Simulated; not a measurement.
# B on Be(0001): change of the work function

Aim: the work function of Be(0001) at several coverages of B (fcc site), and the dipole that each adsorbate carries.

Main program and level: unnamed code; plane-wave DFT, PBEsol, built-in PAW.

### 1. Starting point

The cell holds 4 atoms: 4 Be. Its edges and angles: a = 2.290 Å, b = 2.290 Å, c = 23.383 Å, α = 90.0°, β = 90.0°, γ = 60.0°. Vacuum lies along c.

### 2. The clean slab

The bare slab comes first, as the zero from which every change is counted. The two lowest layers are held at bulk places and the upper ones relax. The dipole correction removes the false field that a one-sided slab makes across the periodic vacuum, so each face gets a flat vacuum level of its own.

File input.yaml:

```yaml
crystal:
  lattice:
    - [2.29, 0.0, 0.0]
    - [1.145, 1.9831981747, 0.0]
    - [0.0, 0.0, 23.382645]
  atoms:
    - { symbol: Be, position: [0.6666666667, 0.6666666667, 0.3849008527] }
    - { symbol: Be, position: [0.0, 0.0, 0.4616336176] }
    - { symbol: Be, position: [0.6666666667, 0.6666666667, 0.5383663824] }
    - { symbol: Be, position: [0.0, 0.0, 0.6150991473] }
kpoints:
  mp_grid: { grid: [15, 15, 1] }
hamiltonian:
  xc: pbesol
scf:
  occupations: { method: fermi_dirac, width: 0.1 }
  convergence: { dr2_threshold: 1.0e-08 }
efield:
  axis: 3
  dipole_correction: true
  ramp_position: 0.97
  ramp_width: 0.06
relax:
  f_tol: 0.02
  max_steps: 60
  constraints: [{ sites: [0, 1] }]
output:
  write_potential: true
  write_density: true
  volumetric_format: npy
```

Started as:

```bash
dft run input.yaml --threads 4 --pin off --max-ram 6144MiB --backend cpu --events-out ev --progress --plain --runs-dir out
```

Numbers of over 12 decimals in the logs are rounded to 6 here.

The log of the run:

```text
Engine: dft, aarch64-unknown-linux-gnu
Pseudopotentials: kind: paw
Pseudopotential: Be, paw, valence charge 2, recommended cutoff 420 eV (normal), Be.paw
Functional definition: PBEsol
  exchange = pbesol_x
  correlation = pbesol_c
Crystal: 4 atoms, lattice volume = 106.193 Å³
Basis set: ecut = 420 eV, 2071 PW (Γ), exchange–correlation on 32×32×320 points (8 copies of the dense FFT grid, shifted against one another)
Bands: 8, of which v1, the nominal top of the filled ones, is band 4 counted from 1 (3 counted from 0)
Symmetry: 6 space group operations
k-points: 27 of 225 (time reversal used)
Non-local potential: Be, projectors of the file, l = 0: 2, l = 1: 2, l = 2: 1
PAW form: soft (Blöchl's): semilocal exchange-correlation on the pseudo side does not see the compensation charge
PAW frozen core: Be, regenerated for the run's functional, and the local potential with it (the file was generated under x = pbe(κ = 0.804, μ = 0.219515), c = pbe(β = 0.066725))
PAW one-centre angular grid: Be, 110 points (default); XC on 64 Gauss nodes
Initial density: superposition of atomic densities (neutral atoms: chi_scale 0, normalization atom), corrected by the library's trained network
Initial wavefunctions: pseudopotential atomic-orbital guess
Functional: x = pbesol(κ = 0.804, μ = 0.123457), c = pbesol(β = 0.046)
SCF iter   1: F=—  HF=-360.271457 eV  |F-HF|=—  |Δ(HF+E_count)|=         —  Δρ=2.45e-3  dr2=3.82e-2  ethr=1.77e-3  p=0.000 e·Å  D=4.36e-15 V/Å  ΔV_dip=-0.00 eV  dr2_dipole=5.14e-9  V_vac-E_F(+/−)=5.39/5.39 eV  ⟨swp⟩=10.3  Hψ=2831  notcnv=0
efield: sawtooth ramp at fractional position 0.9700 (set: `efield.ramp_position`, or a place that a band, a saddle search or an elastic batch's reference lends), width 0.0600; the density the first Hamiltonian is built on has a dipole p = 0.000 e·Å; the dipole correction subtracts the counter field D = 4.36e-15 V/Å, which shifts the + side's vacuum level by -0.00 eV against the − side's; the planar-averaged density in the ramp window peaks in size at 3.5e-6 e/Å³
preconditioner: auto → LDOS  [metal: Δε(μ)=0.115 eV  Ē_g=8.106 eV  σ=0.100 eV  W_gap=0.27  n_scr=12 (ndim 8)  ℏωp=10.2 eV  f_vac=0.581  D(μ)=1.59/eV (n_scr^D=12)  β→1.0]
SCF iter   2: F=—  HF=-360.267846 eV  |F-HF|=—  |Δ(HF+E_count)|=   3.61e-3  Δρ=1.38e-3  dr2=6.38e-3  ethr=4.78e-4  p=0.000 e·Å  D=5.43e-5 V/Å  ΔV_dip=-0.00 eV  dr2_dipole=1.08e-6  V_vac-E_F(+/−)=5.35/5.35 eV  ⟨swp⟩=1.7  Hψ=475  notcnv=0
SCF iter   3: F=—  HF=-360.267222 eV  |F-HF|=—  |Δ(HF+E_count)|=   6.24e-4  Δρ=6.61e-4  dr2=2.06e-3  ethr=7.98e-5  p=-0.000 e·Å  D=-7.25e-5 V/Å  ΔV_dip=0.00 eV  dr2_dipole=7.47e-9  V_vac-E_F(+/−)=5.34/5.34 eV  ⟨swp⟩=2.6  Hψ=353  notcnv=0
SCF iter   4: F=—  HF=-360.266816 eV  |F-HF|=—  |Δ(HF+E_count)|=   4.07e-4  Δρ=1.15e-4  dr2=2.20e-5  ethr=2.57e-5  p=-0.000 e·Å  D=-9.54e-8 V/Å  ΔV_dip=0.00 eV  dr2_dipole=1.06e-7  V_vac-E_F(+/−)=5.35/5.35 eV  ⟨swp⟩=2.6  Hψ=325  notcnv=0
SCF iter   5: F=—  HF=-360.266847 eV  |F-HF|=—  |Δ(HF+E_count)|=   3.15e-5  Δρ=1.91e-5  dr2=1.05e-6  ethr=2.75e-7  p=-0.000 e·Å  D=-1.20e-5 V/Å  ΔV_dip=0.00 eV  dr2_dipole=3.99e-9  V_vac-E_F(+/−)=5.35/5.35 eV  ⟨swp⟩=2.5  Hψ=401  notcnv=0
SCF iter   6: F=—  HF=-360.266847 eV  |F-HF|=—  |Δ(HF+E_count)|=   3.51e-7  Δρ=4.72e-6  dr2=5.37e-8  ethr=1.31e-8  p=0.000 e·Å  D=3.95e-7 V/Å  ΔV_dip=-0.00 eV  dr2_dipole=6.40e-9  V_vac-E_F(+/−)=5.35/5.35 eV  ⟨swp⟩=2.4  Hψ=332  notcnv=0
SCF iter   7: F=-360.266847 eV  HF=-360.266847 eV  |F-HF|=8.09e-9  |Δ(HF+E_count)|=   6.34e-8  Δρ=1.30e-6  dr2=4.61e-9  ethr=1.25e-10  p=-0.000 e·Å  D=-7.47e-7 V/Å  ΔV_dip=0.00 eV  dr2_dipole=4.93e-10  V_vac-E_F(+/−)=5.35/5.35 eV  ⟨swp⟩=10.3  Hψ=1375  notcnv=0
SCF 1 converged in 7 iterations: F = -360.266847 eV  dr2 = 4.61e-9
  greatest PAW one-centre occupation: 0.366 electrons in one spin orbital (limit 2), on the Be atom at site 2 (counted from 0), in its partial waves of l = 0
relax step   1: F+E_penalty+E_count = -360.26684748 eV  Δ(F+E_penalty+E_count) = +0.000e0 eV  max|allowed force component| = 9.999e-2 eV/Å  Δτ_max = 0.0000 Å  (7 SCF iters, accepted)
Initial density: handed on by an earlier stage of this run
Initial wavefunctions: those handed on with the density
iter 1 solved again at ethr=3.18e-5 eV; its pass at ethr=3.10e-3 eV (dr2=2.54e-3 eV) is discarded
SCF iter   1: F=—  HF=-360.268080 eV  |F-HF|=—  |Δ(HF+E_count)|=         —  Δρ=5.73e-4  dr2=2.36e-3  ethr=3.18e-5  p=-0.000 e·Å  D=-7.47e-7 V/Å  ΔV_dip=0.00 eV  dr2_dipole=1.77e-4  V_vac-E_F(+/−)=5.35/5.35 eV  ⟨swp⟩=2.3  Hψ=1240  notcnv=0
efield: sawtooth ramp at fractional position 0.9700 (set: `efield.ramp_position`, or a place that a band, a saddle search or an elastic batch's reference lends), width 0.0600; the density the first Hamiltonian is built on has a dipole p = -0.000 e·Å; the dipole correction subtracts the counter field D = -7.47e-7 V/Å, which shifts the + side's vacuum level by +0.00 eV against the − side's; the planar-averaged density in the ramp window peaks in size at 4.1e-8 e/Å³
preconditioner: auto → LDOS  [metal: Δε(μ)=0.111 eV  Ē_g=8.118 eV  σ=0.100 eV  W_gap=0.27  n_scr=12 (ndim 8)  ℏωp=10.2 eV  f_vac=0.569  D(μ)=1.69/eV (n_scr^D=12)  β→1.0]
SCF iter   2: F=—  HF=-360.267802 eV  |F-HF|=—  |Δ(HF+E_count)|=   2.78e-4  Δρ=3.78e-4  dr2=3.77e-4  ethr=2.95e-5  p=-0.000 e·Å  D=-3.91e-4 V/Å  ΔV_dip=0.01 eV  dr2_dipole=1.15e-7  V_vac-E_F(+/−)=5.37/5.36 eV  ⟨swp⟩=2.5  Hψ=323  notcnv=0
SCF iter   3: F=—  HF=-360.267739 eV  |F-HF|=—  |Δ(HF+E_count)|=   6.32e-5  Δρ=8.76e-5  dr2=3.73e-5  ethr=4.71e-6  p=0.000 e·Å  D=6.55e-6 V/Å  ΔV_dip=-0.00 eV  dr2_dipole=1.93e-6  V_vac-E_F(+/−)=5.36/5.36 eV  ⟨swp⟩=2.6  Hψ=342  notcnv=0
SCF iter   4: F=—  HF=-360.267754 eV  |F-HF|=—  |Δ(HF+E_count)|=   1.51e-5  Δρ=2.90e-5  dr2=5.65e-6  ethr=4.66e-7  p=0.000 e·Å  D=1.11e-4 V/Å  ΔV_dip=-0.00 eV  dr2_dipole=1.66e-7  V_vac-E_F(+/−)=5.36/5.36 eV  ⟨swp⟩=2.2  Hψ=324  notcnv=0
SCF iter   5: F=—  HF=-360.267754 eV  |F-HF|=—  |Δ(HF+E_count)|=   3.28e-7  Δρ=7.59e-6  dr2=2.25e-7  ethr=7.06e-8  p=0.000 e·Å  D=1.28e-4 V/Å  ΔV_dip=-0.00 eV  dr2_dipole=2.14e-8  V_vac-E_F(+/−)=5.36/5.36 eV  ⟨swp⟩=1.4  Hψ=252  notcnv=0
SCF iter   6: F=—  HF=-360.267754 eV  |F-HF|=—  |Δ(HF+E_count)|=   2.13e-7  Δρ=1.27e-6  dr2=1.57e-8  ethr=2.81e-9  p=0.000 e·Å  D=1.30e-4 V/Å  ΔV_dip=-0.00 eV  dr2_dipole=4.03e-9  V_vac-E_F(+/−)=5.36/5.36 eV  ⟨swp⟩=2.4  Hψ=330  notcnv=0
SCF iter   7: F=-360.267754 eV  HF=-360.267754 eV  |F-HF|=1.74e-9  |Δ(HF+E_count)|=   1.06e-8  Δρ=2.89e-7  dr2=5.04e-10  ethr=1.25e-10  p=0.000 e·Å  D=1.30e-4 V/Å  ΔV_dip=-0.00 eV  dr2_dipole=8.62e-11  V_vac-E_F(+/−)=5.35/5.36 eV  ⟨swp⟩=9.2  Hψ=1246  notcnv=0
SCF 2 converged in 7 iterations: F = -360.267754 eV  dr2 = 5.04e-10
  greatest PAW one-centre occupation: 0.367 electrons in one spin orbital (limit 2), on the Be atom at site 1 (counted from 0), in its partial waves of l = 0
relax step   2: F+E_penalty+E_count = -360.26775427 eV  Δ(F+E_penalty+E_count) = -9.068e-4 eV  max|allowed force component| = 4.824e-2 eV/Å  Δτ_max = 0.0112 Å  (7 SCF iters, accepted)
SCF iter   1: F=—  HF=-360.268606 eV  |F-HF|=—  |Δ(HF+E_count)|=         —  Δρ=6.72e-4  dr2=3.29e-3  ethr=4.94e-4  p=0.000 e·Å  D=1.30e-4 V/Å  ΔV_dip=-0.00 eV  dr2_dipole=2.14e-4  V_vac-E_F(+/−)=5.35/5.35 eV  ⟨swp⟩=3.1  Hψ=897  notcnv=0
efield: sawtooth ramp at fractional position 0.9700 (set: `efield.ramp_position`, or a place that a band, a saddle search or an elastic batch's reference lends), width 0.0600; the density the first Hamiltonian is built on has a dipole p = 0.000 e·Å; the dipole correction subtracts the counter field D = 1.30e-4 V/Å, which shifts the + side's vacuum level by -0.00 eV against the − side's; the planar-averaged density in the ramp window peaks in size at 3.2e-8 e/Å³
preconditioner: auto → LDOS  [metal: Δε(μ)=0.109 eV  Ē_g=8.108 eV  σ=0.100 eV  W_gap=0.27  n_scr=12 (ndim 8)  ℏωp=10.2 eV  f_vac=0.569  D(μ)=1.69/eV (n_scr^D=12)  β→1.0]
SCF iter   2: F=—  HF=-360.268127 eV  |F-HF|=—  |Δ(HF+E_count)|=   4.79e-4  Δρ=4.04e-4  dr2=5.04e-4  ethr=4.11e-5  p=-0.000 e·Å  D=-1.94e-4 V/Å  ΔV_dip=0.00 eV  dr2_dipole=1.65e-5  V_vac-E_F(+/−)=5.37/5.36 eV  ⟨swp⟩=2.4  Hψ=535  notcnv=0
SCF iter   3: F=—  HF=-360.268083 eV  |F-HF|=—  |Δ(HF+E_count)|=   4.37e-5  Δρ=1.04e-4  dr2=5.13e-5  ethr=6.29e-6  p=0.000 e·Å  D=1.97e-4 V/Å  ΔV_dip=-0.00 eV  dr2_dipole=4.24e-7  V_vac-E_F(+/−)=5.36/5.36 eV  ⟨swp⟩=2.5  Hψ=330  notcnv=0
SCF iter   4: F=—  HF=-360.268100 eV  |F-HF|=—  |Δ(HF+E_count)|=   1.71e-5  Δρ=3.96e-5  dr2=9.30e-6  ethr=6.42e-7  p=0.000 e·Å  D=2.94e-4 V/Å  ΔV_dip=-0.01 eV  dr2_dipole=5.87e-8  V_vac-E_F(+/−)=5.36/5.36 eV  ⟨swp⟩=2.2  Hψ=318  notcnv=0
SCF iter   5: F=—  HF=-360.268099 eV  |F-HF|=—  |Δ(HF+E_count)|=   1.06e-6  Δρ=8.90e-6  dr2=3.47e-7  ethr=1.16e-7  p=0.000 e·Å  D=3.03e-4 V/Å  ΔV_dip=-0.01 eV  dr2_dipole=5.51e-8  V_vac-E_F(+/−)=5.36/5.36 eV  ⟨swp⟩=2.1  Hψ=316  notcnv=0
SCF iter   6: F=—  HF=-360.268100 eV  |F-HF|=—  |Δ(HF+E_count)|=   3.52e-7  Δρ=2.00e-6  dr2=1.97e-8  ethr=4.34e-9  p=0.000 e·Å  D=3.04e-4 V/Å  ΔV_dip=-0.01 eV  dr2_dipole=4.84e-9  V_vac-E_F(+/−)=5.36/5.36 eV  ⟨swp⟩=2.3  Hψ=321  notcnv=0
SCF iter   7: F=-360.268100 eV  HF=-360.268100 eV  |F-HF|=2.54e-9  |Δ(HF+E_count)|=   4.52e-8  Δρ=3.99e-7  dr2=8.07e-10  ethr=1.25e-10  p=0.000 e·Å  D=3.02e-4 V/Å  ΔV_dip=-0.01 eV  dr2_dipole=1.59e-10  V_vac-E_F(+/−)=5.36/5.36 eV  ⟨swp⟩=9.3  Hψ=1255  notcnv=0
SCF 3 converged in 7 iterations: F = -360.268100 eV  dr2 = 8.07e-10
relax step   3: F+E_penalty+E_count = -360.26809980 eV  Δ(F+E_penalty+E_count) = -3.455e-4 eV  max|allowed force component| = 1.246e-3 eV/Å  Δτ_max = 0.0148 Å  (7 SCF iters, accepted)
NSCF: frozen V_eff on 27 k-points
the band table was solved once a step of the walk had ended and its energy, with any forces and stress, was formed, with the checks that follow a solve (2804 applications of the Hamiltonian). They found nothing against the state; the energy, forces and stress were not computed again (output.eigenvalues in the input reference)
SCF converged after 7 iterations
Free energy (F): -360.268100 eV
Harris-Foulkes:  -360.268100 eV  (|F-HF|=2.54e-9)
Internal energy: -360.217299 eV  (E = F + TS)
E sigma→0 (E₀):  -360.242699 eV
Entropy (-TS):   -0.050801 eV (-12.700 meV/atom)
Fermi energy:    -1.465192 eV
Dipole field:    D = 0.000279 V/Å  (p = 0.000164 e·Å, saw-weighted, corrected)
Work function:   Φ+ = 5.3555 eV   Φ− = 5.3620 eV
Levels:          The Fermi level and band energies are counted from a zero that moves with the ramp; work functions are not
--- Per-component energies (eV) ---
  E_band       = -41.544996
  E_kinetic    = 77.981068
  E_local      = -2365.019625  (includes V_loc(G=0)·N_el)
  E_nonlocal   = 17.892071
  E_hartree    = 1156.420546
  E_xc         = -75.961869
  E_vxc        = -79.925221  (∫ρ·V_xc dr)
  E_paw        = -228.775574  (= ΣΔE_a)
  E_vpaw       = -5.314223  (= ΣTr[D̂ρ^β])
  E_aug_tail   = -0.000003  (compensation charges beyond the density's cutoff)
  E_efield     = 0.000000  (sawtooth field / dipole correction)
  E_vefield    = -0.000013  (∫n·V_field dr)
  E_ewald      = 1057.207961
  E_core_change = 0.038125  (= ΣΔE_core)
  E_smearing   = -0.050801  (= −TS)
  E_closure    = 0.000000  (closes the sum)
  Σ components = -360.268100   (vs F -360.268100, Δ=0.00e0)
--- Forces (eV/Å), atoms counted from 1 ---
  atom   1  Be     0.00000000    -0.00000000    -0.08753881
  atom   2  Be    -0.00000000     0.00000000     0.08746695
  atom   3  Be     0.00000000    -0.00000000    -0.00116913
  atom   4  Be    -0.00000000     0.00000000     0.00124587
  max |Σ_I F_I| component: 4.88e-6 eV/Å
--- Band table (eV; the first three rows and the last of 27) ---
  k-point 0: bands = ["-11.4239", "-10.0074", "-7.8768", "-4.5729", "-3.4546", "2.2763", "3.3565", "4.1308"]
  k-point 1: bands = ["-11.2978", "-9.8798", "-7.7456", "-4.4427", "-3.2958", "2.3777", "3.5159", "4.2812"]
  k-point 2: bands = ["-10.9196", "-9.4975", "-7.3541", "-4.0577", "-2.8202", "2.6655", "3.9895", "4.7339"]
  k-point 26: bands = ["-2.5943", "-1.8285", "-1.7911", "-0.9403", "-0.6766", "-0.6248", "1.4226", "4.2210"]
--- Relaxed structure (3 steps of the walk, 3 accepted, 0 SCFs on fresh bases) ---
  F+E_penalty+E_count = -360.26809980 eV   max|allowed force component| = 1.246e-3 eV/Å
  atoms:
    - { symbol: Be, position: [0.666667, 0.666667, 0.3849008527] }
    - { symbol: Be, position: [0.0, 0.0, 0.4616336176] }
    - { symbol: Be, position: [0.666667, 0.666667, 0.538254] }
    - { symbol: Be, position: [0, 0, 0.616214] }
```

Elapsed: 5.5 s, on 4 threads of Arm Neoverse V1, shared host; peak memory 0.44 GiB.

Relaxation path:

| step | energy less that of the first step (eV) | largest force component (eV/Å) |
| --- | --- | --- |
| 1 | 0.0000 | 0.1000 |
| 2 | -0.0009 | 0.0482 |
| 3 | -0.0013 | 0.0012 |

The run keeps the 6 symmetry operations that it works with, so distortions that break them were not tested.

The atoms that moved most (Å):

```csv
atom,dx,dy,dz,length
Be4,0.000,0.000,0.026,0.026
```

Final coordinates:

```xyz
4
Lattice="2.2900 0.0000 0.0000 1.1450 1.9832 0.0000 0.0000 0.0000 23.3826" Properties=species:S:1:pos:R:3
Be    2.2900    1.3221    9.0000
Be    0.0000    0.0000   10.7942
Be    2.2900    1.3221   12.5858
Be    0.0000    0.0000   14.4087
```

Numbers from this step:

| Quantity | Value |
| --- | --- |
| energy at zero smearing | -360.2427 eV |
| work function, upper face | 5.356 eV |
| dipole along the normal | 1.64e-4 e·Å |

Running mean over 1.794 Å of the planar mean; the ramp of the sawtooth is left out. Table of electron's electrostatic potential energy less the Fermi level by z:

```csv
z (Å),electron's electrostatic potential energy less the Fermi level (eV)
3.0,5.36
3.5,5.36
4.0,5.36
4.5,5.36
5.0,5.36
5.5,5.35
6.0,5.33
6.5,5.23
7.0,4.86
7.5,3.58
8.0,0.0364
8.5,-4.22
9.0,-5.96
9.5,-6.28
10.0,-6.35
10.5,-6.40
11.0,-6.44
11.5,-6.47
12.0,-6.47
12.5,-6.43
13.0,-6.29
13.5,-6.12
14.0,-6.15
14.5,-5.80
15.0,-3.58
15.5,0.873
16.0,3.94
16.5,4.96
17.0,5.25
17.5,5.33
18.0,5.35
18.5,5.35
19.0,5.35
19.5,5.36
20.0,5.36
```

The relaxation took 3 steps and lowered the energy by 0.0013 eV; the largest force on the free atoms ends at 0.0012 eV/Å.

The work function of the upper face is 5.36 eV.

[end of part 1 of 5]

[Logs are printed without paths, hosts, clocks, repeated set-up lines and the standing remarks that a program may print on its own settings, such as how far it seeks lower states.]

[Hosts, paths, dates, database ids (printed as entryN), source tags and the programs' standing remarks are cut or masked in the printed files.]

[Maps of the electrostatic potential energy from the program leave out the sawtooth potential of an applied field or a dipole correction, so their vacuum need not be flat; planar profiles and work functions include it.]
